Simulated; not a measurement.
Computed results, one entry a study.

### Simulated STM of Pd(110)-(2x1)-Ag surface alloy

The cell holds 10 atoms: 9 Pd and 1 Ag. Its edges and angles: a = 3.890 Å, b = 5.501 Å, c = 22.897 Å, α = 90.0°, β = 90.0°, γ = 90.0°. Vacuum lies along c.

```
method                                                                : plane-wave DFT, PBE, built-in PAW; Tersoff-Hamann images (and 1 further level or step)
program                                                               : unnamed code
settings of one run                                                   : cutoff 420 eV, 16×12×1 k-mesh, Fermi-Dirac occupations, smearing width 0.05 eV, surface Pd(110)-(2x1)-Ag surface alloy, biases (-0.3, -1, -2, 0.3, 1, 2) V, heights (3.5) Å
cost                                                                  : 4 runs, 7.1 min in all on 4 threads of Arm Neoverse V2, shared host (the runs of this entry)
notes                                                                 : The program’s warnings: xc potential rough in thin density. The in-plane cell was held at the value typed in, not relaxed. Spin-orbit coupling is left out, which matters for the bands of elements this heavy.
work function                                                         : 4.53 eV
filled states, sample bias -0.3 V, setpoint the mean density at 3.5 Å : corrugation 0.45 Å, highest over Pd
filled states, sample bias -1 V, setpoint the mean density at 3.5 Å   : corrugation 0.30 Å, highest over Pd
filled states, sample bias -2 V, setpoint the mean density at 3.5 Å   : corrugation 0.27 Å, highest over Ag
empty states, sample bias +0.3 V, setpoint the mean density at 3.5 Å  : corrugation 0.17 Å, highest over Ag
empty states, sample bias +1 V, setpoint the mean density at 3.5 Å    : corrugation 0.23 Å, highest over Ag
empty states, sample bias +2 V, setpoint the mean density at 3.5 Å    : corrugation 0.22 Å, highest over Ag
```

The bright spots lie over Pd or, by bias and height, over Ag in the filled states and over Ag in the empty states, with corrugations from 0.17 to 0.45 Å. Between 3 and 5 Å the density falls as exp(−2κz) with κ from 1.05 to 1.26 Å⁻¹, so the current drops by a factor of 8.1 to 12 per ångström.

[Logs are printed without paths, hosts, clocks, repeated set-up lines and the standing remarks that a program may print on its own settings, such as how far it seeks lower states.]

[Hosts, paths, dates, database ids (printed as entryN), source tags and the programs' standing remarks are cut or masked in the printed files.]
